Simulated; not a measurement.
## Lattice dynamics of NiO (Fm-3m)

How does NiO (Fm-3m) vibrate, and is this structure a minimum?

Method: DFT PBEsol, scalar-relativistic, plane waves, PAW; PAW set soft_1.

## (1) The structure

Symmetry: Fm-3m, No. 225, cubic system. The conventional cell has a = 4.172 Å, b = 4.172 Å, c = 4.172 Å, α = 90.00°, β = 90.00°, γ = 90.00°. Ni has 6 O at 2.09 Å nearest. O has 6 Ni at 2.09 Å nearest. Farther neighbours and most contacts between anions are not listed.

## (2) A magnetic order at the starting cell, 2 atoms

Phonons depend on the magnetic state, so simple orders are compared first, at the starting cell. This run starts ferromagnetic.

Input file input.yaml:

```yaml
crystal:
  lattice:
    - [0.0, 2.0859016414, 2.0859016414]
    - [2.0859016414, 0.0, 2.0859016414]
    - [2.0859016414, 2.0859016414, 0.0]
  atoms:
    - { symbol: Ni, position: [0.0, 0.0, 0.0], spin: 2.0 }
    - { symbol: O, position: [0.5, 0.5, 0.5], spin: 1.0 }
kpoints:
  mp_grid: { grid: [12, 12, 12] }
hamiltonian:
  xc: pbesol
  pseudopotentials: { kind: paw, paw: { folder: soft_1 }, xc_functional: pbe }
scf:
  occupations: { method: gaussian, width: 0.05 }
  max_iter: 100
output:
  forces: true
  stress: true
  eigenvalues: true
  populations: true
magnetization:
  spin_polarized: true
```

Command:

```console
$ dft run input.yaml --threads 4 --pin off --max-ram 10240MiB --backend cpu --events-out ev --progress --plain --runs-dir out
```

Numbers of over 12 decimals in the logs are rounded to 6 here.

Output:

```text
Engine: dft, aarch64-unknown-linux-gnu
Pseudopotentials: kind: paw
Pseudopotential: Ni, paw, valence charge 18, recommended cutoff 420 eV (normal), soft_1/Ni.paw
Pseudopotential: O, paw, valence charge 6, recommended cutoff 420 eV (normal), soft_1/O.paw
Functional definition: PBEsol
  exchange = pbesol_x
  correlation = pbesol_c
[...]
k-point 2 ↑: bands = [... 8 lower, 11.8153, 11.8153, 12.1222, 12.8403, 12.8403, 17.1769, 28.0451, 31.6968, ... 2 higher]
  k-point 71 ↓: bands = [... 8 lower, 13.2201, 13.2201, 13.6135, 14.2498, 15.0007, 23.0431, 24.9888, 24.9888, ... 2 higher]
--- Löwdin populations: 2 sites ---
  site symbol       q [e]    m [muB]
     0     Ni     17.0004     1.2177
     1      O      6.8803     0.3248
  spilling = 0.004975 (of n_electrons = 24.000000)
[key lines of the parts left out:]
SCF converged after 27 iterations
Magnetization: 1.5419 μB (12.7709 up, 11.2291 down)
Free energy (F): -6364.268424 eV
Fermi energy:    14.232577 eV
P = ⅓ Tr σ = -6.2930 GPa (-62.930 kbar)
```

Elapsed: 3.2 s, on 4 threads of Arm Neoverse V1, shared host; peak memory 0.3 GiB.

This step gave:

* magnetization: 1.542 μB
* absolute magnetization: 1.547 μB
* site moments: 1.248, 0.2451 μB
* pressure: -6.293 GPa
* volume per atom: 9.076 Å³
* gap on the k-mesh: 0 eV

The cell carries a net spin moment of 1.54 μB and an absolute one of 1.55 μB.

## (3) A magnetic order at the starting cell, 4 atoms

Phonons depend on the magnetic state, so simple orders are compared first, at the starting cell. This run starts antiferromagnetic, q = (0.5, 0.5, 0.5).

System of this step: NiO (Fm-3m). The structure is cubic, space group Fm-3m (No. 225). The conventional cell has a = 4.172 Å, b = 4.172 Å, c = 4.172 Å, α = 90.00°, β = 90.00°, γ = 90.00°. Nearest to Ni lie 6 O at 2.09 Å. O has 6 Ni at 2.09 Å nearest. Farther neighbours and most contacts between anions are not listed.

input.yaml, the sections that differ from step 2:

```yaml
crystal:
  lattice:
    - [2.0859016414, 0.0, -2.0859016414]
    - [2.0859016414, -2.0859016414, 0.0]
    - [-2.0859016414, -2.0859016414, -4.1718032828]
  atoms:
    - { symbol: Ni, position: [0.0, 0.5, 0.5], spin: -2.0 }
    - { symbol: Ni, position: [0.0, 0.0, 0.0], spin: 2.0 }
    - { symbol: O, position: [0.5, 0.25, 0.75], spin: -1.0 }
    - { symbol: O, position: [0.5, 0.75, 0.25], spin: 1.0 }
# kpoints, hamiltonian, scf, output, magnetization: as in step 2
```

Output:

```text
[...]
Crystal: 4 atoms, lattice volume = 36.303 Å³
Basis set: ecut = 420 eV, 683 PW (Γ), exchange–correlation on 40×40×72 points (8 copies of the dense FFT grid, shifted against one another)
Bands: 33, of which v1, the nominal top of the filled ones, is band 24 counted from 1 (23 counted from 0)
Symmetry: 6 space group operations
[...]
k-point 188 ↓: bands = [... 20 lower, 13.1449, 13.3120, 13.5205, 13.5842, 15.0966, 15.2453, 22.9708, 23.1110, ... 5 higher]
--- Löwdin populations: 4 sites ---
  site symbol       q [e]    m [muB]
     0     Ni     16.9987    -1.2726
     1     Ni     16.9987     1.2726
     2      O      6.8826    -0.0000
     3      O      6.8826     0.0000
  spilling = 0.004943 (of n_electrons = 48.000000)
[key lines of the parts left out:]
SCF converged after 12 iterations
Magnetization: 0.0000 μB (24.0000 up, 24.0000 down)
Free energy (F): -12729.056132 eV
Fermi energy:    14.100625 eV
P = ⅓ Tr σ = -7.5567 GPa (-75.567 kbar)
```

It took 12 s on 4 threads; peak memory 0.55 GiB; 45 s of CPU time.

At this level the gap is 0.75 eV on the k-mesh of the self-consistent run, which can miss the band edges. The cell carries a net spin moment of 0.00 μB and an absolute one of 2.90 μB, so the moments cancel.

## (4) A magnetic order at the starting cell, 4 atoms (run 2)

Phonons depend on the magnetic state, so simple orders are compared first, at the starting cell. This run starts antiferromagnetic, q = (0.5, 0.5, 0).

input.yaml, the sections that differ from step 3:

```yaml
crystal:
  lattice:
    - [2.0859016414, -2.0859016414, 0.0]
    - [-2.0859016414, -2.0859016414, 0.0]
    - [0.0, 0.0, -4.1718032828]
  atoms:
    - { symbol: Ni, position: [0.5, 0.5, 0.5], spin: -2.0 }
    - { symbol: Ni, position: [0.0, 0.0, 0.0], spin: 2.0 }
    - { symbol: O, position: [0.5, 0.5, 0.0], spin: -1.0 }
    - { symbol: O, position: [0.0, 0.0, 0.5], spin: 1.0 }
kpoints:
  mp_grid: { grid: [10, 10, 8] }
# hamiltonian, scf, output, magnetization: as in step 3
```

Output:

```text
[...]
Crystal: 4 atoms, lattice volume = 36.303 Å³
Basis set: ecut = 420 eV, 681 PW (Γ), exchange–correlation on 40×40×60 points (8 copies of the dense FFT grid, shifted against one another)
Bands: 33, of which v1, the nominal top of the filled ones, is band 24 counted from 1 (23 counted from 0)
Symmetry: 16 space group operations
[...]
k-point 104 ↓: bands = [... 20 lower, 13.1830, 13.1830, 13.4478, 13.6012, 14.0971, 14.8318, 22.6480, 22.9327, ... 5 higher]
--- Löwdin populations: 4 sites ---
  site symbol       q [e]    m [muB]
     0     Ni     17.0317    -0.9732
     1     Ni     17.0317     0.9732
     2      O      6.8518     0.0807
     3      O      6.8518    -0.0807
  spilling = 0.004855 (of n_electrons = 48.000000)
[key lines of the parts left out:]
SCF converged after 2 iterations
Magnetization: 0.0000 μB (24.0000 up, 24.0000 down)
Free energy (F): -12728.475905 eV
Fermi energy:    14.199848 eV
P = ⅓ Tr σ = -8.0624 GPa (-80.624 kbar)
```

Wall time 34 s (4 threads); peak memory 0.99 GiB; 2.1 min of CPU time.

The cell carries a net spin moment of 0.00 μB and an absolute one of 2.21 μB, so the moments cancel.

## (5) The orders compared

An antiferromagnetic start is carried into the relaxation if it ends more than 3 meV per atom below the ferromagnetic start.

This step gave:

| Quantity | Value |
| --- | --- |
| start carried on | antiferromagnetic, q = (0.5, 0.5, 0.5) |

Orders, by row:

```csv
starting order,atoms,energy from the first start (meV/atom),largest moment (μB),gap on mesh (eV),net moment of the cell (μB),order kept
ferromagnetic,2,0,1.25,0,1.54,yes
"antiferromagnetic, q = (0.5, 0.5, 0.5)",4,-130.2,1.31,0.75,0,yes
"antiferromagnetic, q = (0.5, 0.5, 0)",4,15.4,0.98,0,0,yes
```

The start carried on is the antiferromagnetic, q = (0.5, 0.5, 0.5) one.

## (6) Relaxation

The cell and atoms are relaxed, since residual forces and stress would shift the frequencies.

Input file input.yaml:

```yaml
crystal:
  lattice:
    - [2.0859016414, 0.0, -2.0859016414]
    - [2.0859016414, -2.0859016414, 0.0]
    - [-2.0859016414, -2.0859016414, -4.1718032828]
  atoms:
    - { symbol: Ni, position: [0.0, 0.5, 0.5], spin: -1.44 }
    - { symbol: Ni, position: [0.0, 0.0, 0.0], spin: 1.44 }
    - { symbol: O, position: [0.5, 0.25, 0.75] }
    - { symbol: O, position: [0.5, 0.75, 0.25] }
kpoints:
  mp_grid: { grid: [12, 12, 12] }
hamiltonian:
  xc: pbesol
  pseudopotentials: { kind: paw, paw: { folder: soft_1 }, xc_functional: pbe }
scf:
  occupations: { method: gaussian, width: 0.02 }
output:
  forces: true
  stress: true
  eigenvalues: true
  populations: true
  write_density: true
  write_potential: true
  elf: true
  volumetric_format: npy
magnetization:
  spin_polarized: true
relax:
  adjacent_minimum: "off"
  f_tol: 0.005
  max_steps: 80
  cell: { stress_tol: 0.05 }
```

Output:

```text
[...]
Crystal: 4 atoms, lattice volume = 36.303 Å³
Basis set: ecut = 420 eV, 683 PW (Γ), exchange–correlation on 40×40×72 points (8 copies of the dense FFT grid, shifted against one another)
Bands: 31, of which v1, the nominal top of the filled ones, is band 24 counted from 1 (23 counted from 0)
Symmetry: 12 space group operations
[...]
k-points: 189 of 1728
[...]
Starting moments: Σ|m| = 2.88 μB on 2 of 4 sites
[...]
SCF iter   1: F=—  HF=-12727.306033 eV  |F-HF|=—  |Δ(HF+E_count)|=         —  Δρ=1.21e-1 (↑1.21e-1 ↓1.21e-1)  dr2=1.42e1  dr2_m=2.85e-1  M=0.000 μB ∫|m|=2.401 μB  β_m=0.30  ethr=3.10e-3  ⟨swp⟩=4.9  Hψ=20911  notcnv=0
[...]
SCF iter  11: F=-12729.056132 eV  HF=-12729.056132 eV  |F-HF|=1.64e-9  |Δ(HF+E_count)|=  6.28e-10  Δρ=2.18e-6 (↑2.18e-6 ↓2.18e-6)  dr2=2.17e-9  dr2_m=1.01e-9  M=0.000 μB ∫|m|=2.908 μB  ethr=7.66e-11  ⟨swp⟩=11.1  Hψ=39593  notcnv=0
SCF 1 converged in 11 iterations: F = -12729.056132 eV  dr2 = 2.17e-9
[...]
relax step   1: F+E_penalty+E_count = -12729.05613178 eV  Δ(F+E_penalty+E_count) = +0.000e0 eV  max|allowed force component| = 4.891e-29 eV/Å  Δτ_max = 0.0000 Å  P = -7.556 GPa  Ω = 36.303 Å³  (11 SCF iters, dr2 threshold 1.00e-7 eV, accepted)
Crystal: 4 atoms, lattice volume = 35.644 Å³
Basis set: ecut = 420 eV, 681 PW (Γ), exchange–correlation on 40×40×72 points (8 copies of the dense FFT grid, shifted against one another)
[...]
SCF iter   9: F=-12729.082383 eV  HF=-12729.082383 eV  |F-HF|=4.98e-10  |Δ(HF+E_count)|=  8.37e-11  Δρ=1.17e-6 (↑1.17e-6 ↓1.17e-6)  dr2=6.95e-10  dr2_m=2.59e-10  M=0.000 μB ∫|m|=2.886 μB  ethr=1.00e-12  ⟨swp⟩=4.9  Hψ=30807  notcnv=0
SCF 2 converged in 9 iterations: F = -12729.082383 eV  dr2 = 6.95e-10
relax step   2: F+E_penalty+E_count = -12729.08238264 eV  Δ(F+E_penalty+E_count) = -2.625e-2 eV  max|allowed force component| = 2.363e-28 eV/Å  Δτ_max = 0.0000 Å  P = -3.900 GPa  Ω = 35.644 Å³  energy of the carried Pulay correction = +2.104e-3 eV  (9 SCF iters, dr2 threshold 4.00e-7 eV, accepted)
Crystal: 4 atoms, lattice volume = 34.963 Å³
Basis set: ecut = 420 eV, 675 PW (Γ), exchange–correlation on 40×40×72 points (8 copies of the dense FFT grid, shifted against one another)
[...]
SCF iter   9: F=-12729.092682 eV  HF=-12729.092682 eV  |F-HF|=9.68e-10  |Δ(HF+E_count)|=   2.13e-9  Δρ=1.62e-6 (↑1.62e-6 ↓1.62e-6)  dr2=1.29e-9  dr2_m=5.11e-10  M=0.000 μB ∫|m|=2.862 μB  ethr=1.00e-12  ⟨swp⟩=5.0  Hψ=31243  notcnv=0
SCF 3 converged in 9 iterations: F = -12729.092682 eV  dr2 = 1.29e-9
relax step   3: F+E_penalty+E_count = -12729.09268218 eV  Δ(F+E_penalty+E_count) = -1.030e-2 eV  max|allowed force component| = 1.277e-29 eV/Å  Δτ_max = 0.0000 Å  P = +0.274 GPa  Ω = 34.963 Å³  energy of the carried Pulay correction = +4.316e-3 eV  (9 SCF iters, dr2 threshold 4.00e-7 eV, accepted)
[...]
relax step   4: F+E_penalty+E_count = -12729.09258172 eV  Δ(F+E_penalty+E_count) = +1.005e-4 eV  max|allowed force component| = 3.194e-30 eV/Å  Δτ_max = 0.0000 Å  P = -0.007 GPa  Ω = 35.006 Å³  energy of the carried Pulay correction = +4.175e-3 eV  (7 SCF iters, dr2 threshold 2.32e-7 eV, accepted)
[...]
relax step   5: F+E_penalty+E_count = -12729.08905167 eV  Δ(F+E_penalty+E_count) = +3.530e-3 eV  max|allowed force component| = 6.388e-30 eV/Å  Δτ_max = 0.0000 Å  P = -0.153 GPa  Ω = 35.006 Å³  stress off target by 1.57e-1 GPa  SCF on the basis re-selected at this cell (its energy is not comparable with the rows above)  (10 SCF iters)
[...]
relax step   6: F+E_penalty+E_count = -12729.08913891 eV  Δ(F+E_penalty+E_count) = -8.724e-5 eV  max|allowed force component| = 1.278e-29 eV/Å  Δτ_max = 0.0000 Å  P = -0.002 GPa  Ω = 34.983 Å³  energy of the carried Pulay correction = +7.585e-5 eV  (7 SCF iters, dr2 threshold 6.19e-8 eV, accepted)
[...]
SCF iter   7: F=-12729.089067 eV  HF=-12729.089067 eV  |F-HF|=1.27e-11  |Δ(HF+E_count)|=  7.28e-12  Δρ=1.63e-7 (↑1.63e-7 ↓1.63e-7)  dr2=1.66e-11  dr2_m=3.10e-12  M=0.000 μB ∫|m|=2.863 μB  ethr=1.00e-12  ⟨swp⟩=4.3  Hψ=25590  notcnv=0
SCF 7 converged in 7 iterations: F = -12729.089067 eV  dr2 = 1.66e-11
relax step   7: F+E_penalty+E_count = -12729.08906659 eV  Δ(F+E_penalty+E_count) = +7.232e-5 eV  max|allowed force component| = 1.274e-29 eV/Å  Δτ_max = 0.0000 Å  P = -0.004 GPa  Ω = 34.983 Å³  stress off target by 6.56e-3 GPa  SCF on the basis re-selected at this cell (its energy is not comparable with the rows above)  (7 SCF iters)
[...]
SCF converged after 7 iterations
Magnetization: 0.0000 μB (24.0000 up, 24.0000 down)
Absolute magnetization: 2.8583 μB (∫|ρ↑−ρ↓|, with the PAW one-centre terms)
[...]
Per-site moments (μB) at R_I (Å): [(-1.289733, 0.849896), (1.289733, 0.849896), (4.0518261132887715e-17, 0.849896), (-5.60467721435226e-17, 0.849896)]
Free energy (F): -12729.089067 eV
[...]
Internal energy: -12729.089067 eV  (E = F + TS)
E sigma→0 (E₀):  -12729.089067 eV
Fermi energy:    14.902377 eV
[...]
--- Stress (GPa, compression-positive) ---
       -0.003743      -0.001411      -0.001411
       -0.001411      -0.003743      -0.001411
       -0.001411      -0.001411      -0.003743
  P = ⅓ Tr σ = -0.0037 GPa (-0.037 kbar)
--- Band table (eV; the first three rows and the last of 378) ---
  k-point 0 ↑: bands = [... 20 lower, 12.8932, 13.9000, 13.9000, 14.2353, 16.5396, 16.5396, 16.7575, 20.4690, ... 3 higher]
  k-point 1 ↑: bands = [... 20 lower, 13.0461, 13.8912, 13.8912, 14.2103, 16.5079, 16.5079, 16.8946, 20.4764, ... 3 higher]
  k-point 2 ↑: bands = [... 20 lower, 13.3562, 13.8712, 13.8712, 14.1406, 16.4165, 16.4165, 17.2643, 20.4771, ... 3 higher]
  k-point 188 ↓: bands = [... 20 lower, 13.9648, 14.0447, 14.2932, 14.3521, 15.9018, 16.0610, 24.0402, 24.1473, ... 3 higher]
--- Relaxed structure (5 steps of the walk, 5 accepted, 2 SCFs on fresh bases) ---
  F+E_penalty+E_count = -12729.08906659 eV   max|allowed force component| = 1.274e-29 eV/Å   (the final SCF, on the basis selected at the relaxed cell)
  cell:  # Å, volume = 34.9829 Å³
    - [2.067307, 2.6020852139652106e-18, -2.067307]
    - [2.067307, -2.067307, 2.6020852139652106e-18]
    - [-2.039403, -2.039403, -4.106710]
  atoms:
    - { symbol: Ni, position: [1.1102230246251565e-16, 0.5, 0.500000] }
    - { symbol: Ni, position: [1.1102230246251565e-16, 0.0, -1.1102230246251565e-16] }
    - { symbol: O, position: [0.500000, 0.25, 0.750000] }
    - { symbol: O, position: [0.500000, 0.75, 0.250000] }
--- Löwdin populations: 4 sites ---
  site symbol       q [e]    m [muB]
     0     Ni     17.0040    -1.2473
     1     Ni     17.0040     1.2473
     2      O      6.8774     0.0000
     3      O      6.8774     0.0000
  spilling = 0.004941 (of n_electrons = 48.000000)
```

The job ended after 34 s (4 threads; peak memory 0.58 GiB).

Step by step:

```csv
step,energy less that of the first step (eV),largest force component (eV/Å),pressure (GPa),volume (Å³)
1,0.0000,0.0000,-7.56,36.30
2,-0.0263,0.0000,-3.90,35.64
3,-0.0366,0.0000,0.27,34.96
4,-0.0364,0.0000,-0.01,35.01
5*,-0.0329,0.0000,-0.15,35.01
6,-0.0330,0.0000,0.00,34.98
7*,-0.0329,0.0000,0.00,34.98
```

Relaxation steps marked * repeat the geometry before them on a plane-wave basis chosen anew for their cell, so energy and pressure can jump there.

Forces are held to the 12 operations that the run works with; a distortion that breaks them can't arise in this run.

```csv
cell as run,before,after,change
a (Å),2.950,2.924,-0.9 %
b (Å),2.950,2.924,-0.9 %
c (Å),5.109,5.018,-1.8 %
β (°),73.22,73.06,-0.2 %
volume (Å³/atom),9.08,8.75,-3.6 %
```

This step gave:

| Item | Value |
| --- | --- |
| absolute magnetization | 2.858 μB |
| site moments | -1.290, 1.290, 4.05e-17, -5.60e-17 μB |
| pressure | -0.003743 GPa |
| gap on the k-mesh | 0.7534 eV |
| volume per atom | 8.746 Å³ |
| gap by spin | 0.7534, 0.7534 eV |
| direct gap on mesh | 0.9397 eV |

Spin density in the bc plane at fractional x = 0.000, with atoms of Ni within 0.2 Å of it.

Ten even steps from '0' (-5.3 e/Å³) to '9' (5.9 e/Å³):
```
875444444444457
555444444444455
444444444444444
444444444444444
444444444444444
444444444444444
444444444444444
444444444444444
444444444444444
444444444444444
444444433444444
444444311344444
444444200244444
444444311344444
444444433444444
444444444444444
444444444444444
444444444444444
444444444444444
444444444444444
444444444444444
444444444444444
444444444444444
555444444444455
875444444444457
985444444444458
```
Columns run along b (2.9 Å), rows up along c (5.0 Å). Atoms in or near the plane, at fractional coordinates: Ni at (0.50, 0.50), Ni at (0.00, 0.00).

ELF of down spins in the bc plane at fractional x = 0.000, with atoms of Ni within 0.2 Å of it. It is the smooth field of the valence electrons, not physical close to the nuclei.

Values, 24 rows by 15 columns, each cell a mean:
```
0.95 0.92 0.67 0.35 0.20 0.12 0.10 0.10 0.10 0.10 0.12 0.20 0.35 0.67 0.92
0.73 0.65 0.43 0.26 0.17 0.12 0.12 0.13 0.13 0.12 0.12 0.17 0.26 0.43 0.64
0.37 0.32 0.25 0.18 0.13 0.12 0.14 0.15 0.15 0.14 0.11 0.13 0.18 0.25 0.32
0.19 0.18 0.15 0.12 0.11 0.12 0.14 0.16 0.16 0.14 0.12 0.11 0.12 0.15 0.18
0.13 0.12 0.11 0.09 0.09 0.11 0.12 0.14 0.14 0.12 0.11 0.09 0.10 0.11 0.12
0.13 0.12 0.11 0.09 0.08 0.09 0.10 0.11 0.11 0.10 0.09 0.09 0.09 0.11 0.12
0.16 0.14 0.11 0.09 0.08 0.09 0.10 0.11 0.11 0.10 0.09 0.08 0.09 0.11 0.14
0.16 0.15 0.11 0.09 0.10 0.13 0.16 0.17 0.17 0.16 0.13 0.10 0.09 0.11 0.15
0.14 0.13 0.10 0.10 0.14 0.19 0.25 0.30 0.30 0.25 0.19 0.14 0.10 0.10 0.13
0.11 0.10 0.09 0.12 0.19 0.28 0.46 0.62 0.61 0.46 0.28 0.19 0.12 0.09 0.10
0.08 0.08 0.09 0.15 0.23 0.41 0.75 0.91 0.92 0.75 0.42 0.23 0.15 0.09 0.08
0.07 0.08 0.09 0.16 0.25 0.50 0.88 0.97 0.97 0.88 0.50 0.25 0.16 0.09 0.08
0.08 0.08 0.09 0.15 0.23 0.43 0.77 0.94 0.93 0.77 0.42 0.23 0.15 0.09 0.08
0.11 0.10 0.09 0.12 0.19 0.29 0.48 0.64 0.64 0.48 0.29 0.19 0.12 0.09 0.10
0.14 0.13 0.10 0.10 0.14 0.20 0.26 0.31 0.31 0.26 0.20 0.14 0.10 0.10 0.13
0.16 0.15 0.11 0.09 0.10 0.13 0.16 0.18 0.18 0.16 0.13 0.10 0.09 0.11 0.15
0.16 0.14 0.11 0.09 0.08 0.09 0.10 0.11 0.11 0.10 0.09 0.08 0.09 0.11 0.14
0.13 0.12 0.11 0.09 0.08 0.09 0.10 0.10 0.10 0.10 0.09 0.08 0.09 0.11 0.13
0.13 0.12 0.11 0.10 0.09 0.10 0.12 0.14 0.14 0.12 0.11 0.09 0.09 0.11 0.12
0.19 0.18 0.15 0.12 0.11 0.12 0.14 0.16 0.16 0.14 0.12 0.11 0.12 0.15 0.18
0.35 0.31 0.24 0.18 0.13 0.12 0.14 0.16 0.16 0.14 0.12 0.13 0.17 0.24 0.31
0.70 0.62 0.41 0.25 0.17 0.12 0.12 0.13 0.13 0.12 0.12 0.17 0.25 0.42 0.62
0.94 0.90 0.66 0.34 0.20 0.12 0.10 0.10 0.10 0.10 0.12 0.20 0.34 0.66 0.90
0.97 0.97 0.77 0.40 0.21 0.13 0.09 0.09 0.09 0.09 0.13 0.21 0.39 0.77 0.97
```
Columns run along b (2.9 Å), rows up along c (5.0 Å). Atoms in or near the plane, at fractional coordinates: Ni at (0.50, 0.50), Ni at (0.00, 0.00).

ELF in the bc plane at fractional x = 0.000, with atoms of Ni within 0.2 Å of it. It is the smooth field of the valence electrons, not physical close to the nuclei.

Ten even steps from '_' (0.08) to '@' (0.97):
```
@@@@**::..____________..::**@@
##**--....____________....--**
--::....________________....::
......____________________....
______________________________
______________________________
______________________________
______________________________
____________........__________
__________..::----::..________
________..::++####++::..______
________..==%%@@@@%%==..______
________::++@@@@@@@@++::______
________..==%%@@@@%%==..______
________..::++####++::..______
__________..::----::..________
____________........__________
______________________________
______________________________
______________________________
______________________________
......____________________....
--::....________________....::
##**--....____________....--**
@@@@**::..____________..::**@@
@@@@##--..____________..--##@@
```
Columns run along b (2.9 Å), rows up along c (5.0 Å). Atoms in or near the plane, at fractional coordinates: Ni at (0.50, 0.50), Ni at (0.00, 0.00).

In this step the volume went from 9.08 to 8.75 Å³/atom.

[end of part 1 of 2]

[Logs are printed without paths, hosts, clocks, repeated set-up lines and the standing remarks that a program may print on its own settings, such as how far it seeks lower states.]

[Hosts, paths, dates, database ids (printed as entryN), source tags and the programs' standing remarks are cut or masked in the printed files.]
